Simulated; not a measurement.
Computed results, one entry a study.

```cif
data_zrses
_symmetry_space_group_name_H-M 'P 1'
_symmetry_Int_Tables_number 1
_cell_length_a 3.7421
_cell_length_b 3.7421
_cell_length_c 20.9968
_cell_angle_alpha 90.000
_cell_angle_beta 90.000
_cell_angle_gamma 120.000
_cell_volume 254.63
loop_
_atom_site_label
_atom_site_type_symbol
_atom_site_fract_x
_atom_site_fract_y
_atom_site_fract_z
_atom_site_occupancy
Se1 Se 0.66667 0.33333 0.42864 1
Zr2 Zr 0.00000 0.00000 0.50557 1
S3 S 0.33333 0.66667 0.57136 1
_calc_subject '1T-ZrSSe monolayer in a perpendicular field'
_calc_method 'plane-wave DFT, r2SCAN-D4, built-in PAW (and 10 further levels or steps)'
_calc_program 'unnamed code'
_calc_settings_of_one_run 'cutoff 500 eV, 12×12×1 k-mesh, smearing width 0.02585 eV, 1 layers, stack 1T-ZrSSe monolayer'
_calc_cost '19 runs, 5.5 min in all on 4 threads of Arm Neoverse V1, shared host (the runs of this entry)'
_calc_notes 'The program’s warnings: xc potential rough in thin density. Across the functionals the thickness runs from 4.86 to 4.94 Å; those runs use a coarser k-mesh, so they are to be compared with each other. Semilocal functionals give gaps that are too small, and excitons are not included. Spin-orbit coupling is left out.'
_calc_gap_without_field '1.11 eV'
_calc_ionisation_energy_upper_face '6.19 eV'
_calc_electron_affinity_upper_face '5.08 eV'
_calc_step_between_the_vacuum_levels '-0.0795 eV'
_calc_equivalent_conductor_thickness_atoms_held '4.86 Å'
_calc_equivalent_conductor_thickness_atoms_relaxed '5.01 Å'
_calc_equivalent_conductor_thickness_lda '4.94 Å'
_calc_equivalent_conductor_thickness_pbe '4.93 Å'
_calc_equivalent_conductor_thickness_r2scan '4.87 Å'
_calc_equivalent_conductor_thickness_hse06 '4.86 Å'
```

[Logs are printed without paths, hosts, clocks, repeated set-up lines and the standing remarks that a program may print on its own settings, such as how far it seeks lower states.]

[Hosts, paths, dates, database ids (printed as entryN), source tags and the programs' standing remarks are cut or masked in the printed files.]

[Maps of the electrostatic potential energy from the program leave out the sawtooth potential of an applied field or a dipole correction, so their vacuum need not be flat; planar profiles and work functions include it.]
